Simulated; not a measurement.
Records of electronic-structure calculations.

```json
{"subject": "The perfect W wire along [111], 19 atoms a period", "lattice_ang": [[15.766, 0.0, 0.0], [0.0, 17.153, 0.0], [0.0, 0.0, 2.6908]], "atoms": [["W", 0.2169, 0.5, 0.0], ["W", 0.3584, 0.7252, 0.0001], ["W", 0.5, 0.5, 0.0], ["W", 0.6416, 0.7252, 0.0001], ["W", 0.2227, 0.6471, 0.3637], ["W", 0.3561, 0.4236, 0.3243], ["W", 0.5, 0.206, 0.3639], ["W", 0.5, 0.6526, 0.3247], ["W", 0.6439, 0.4236, 0.3243], ["W", 0.7773, 0.6471, 0.3637], ["W", 0.2227, 0.3529, 0.6363], ["W", 0.3561, 0.5764, 0.6757], ["W", 0.5, 0.3474, 0.6753], ["W", 0.5, 0.794, 0.6361], ["W", 0.6439, 0.5764, 0.6757], ["W", 0.7773, 0.3529, 0.6363], ["W", 0.3584, 0.2748, 0.9999], ["W", 0.6416, 0.2748, 0.9999], ["W", 0.7831, 0.5, 0.0]], "method": "DFT PBE, plane waves, PAW; relaxation of a wire's period; PAW set soft_1 (and 1 further level or step)", "program": "unnamed code", "settings_of_one_run": "cutoff 420 eV, 1×1×30 k-mesh, Fermi-Dirac occupations, smearing width 0.05 eV, PAW set soft 1", "cost": "2 runs, 12 min in all on 4 threads of Arm Neoverse V1, shared host (the runs of this entry)", "notes": "Values taken over the cell’s volume include its vacuum. Spin-orbit coupling is left out. Spin-orbit coupling is left out, which matters for the bands of heavy atoms.", "results": {"cell_length_pbe": "2.691 Å", "ballistic_conductance_by_band_crossings_a_lower_bound_pbe": "17 G₀"}}
```

[Logs are printed without paths, hosts, clocks, repeated set-up lines and the standing remarks that a program may print on its own settings, such as how far it seeks lower states.]

[Hosts, paths, dates, database ids (printed as entryN), source tags and the programs' standing remarks are cut or masked in the printed files.]
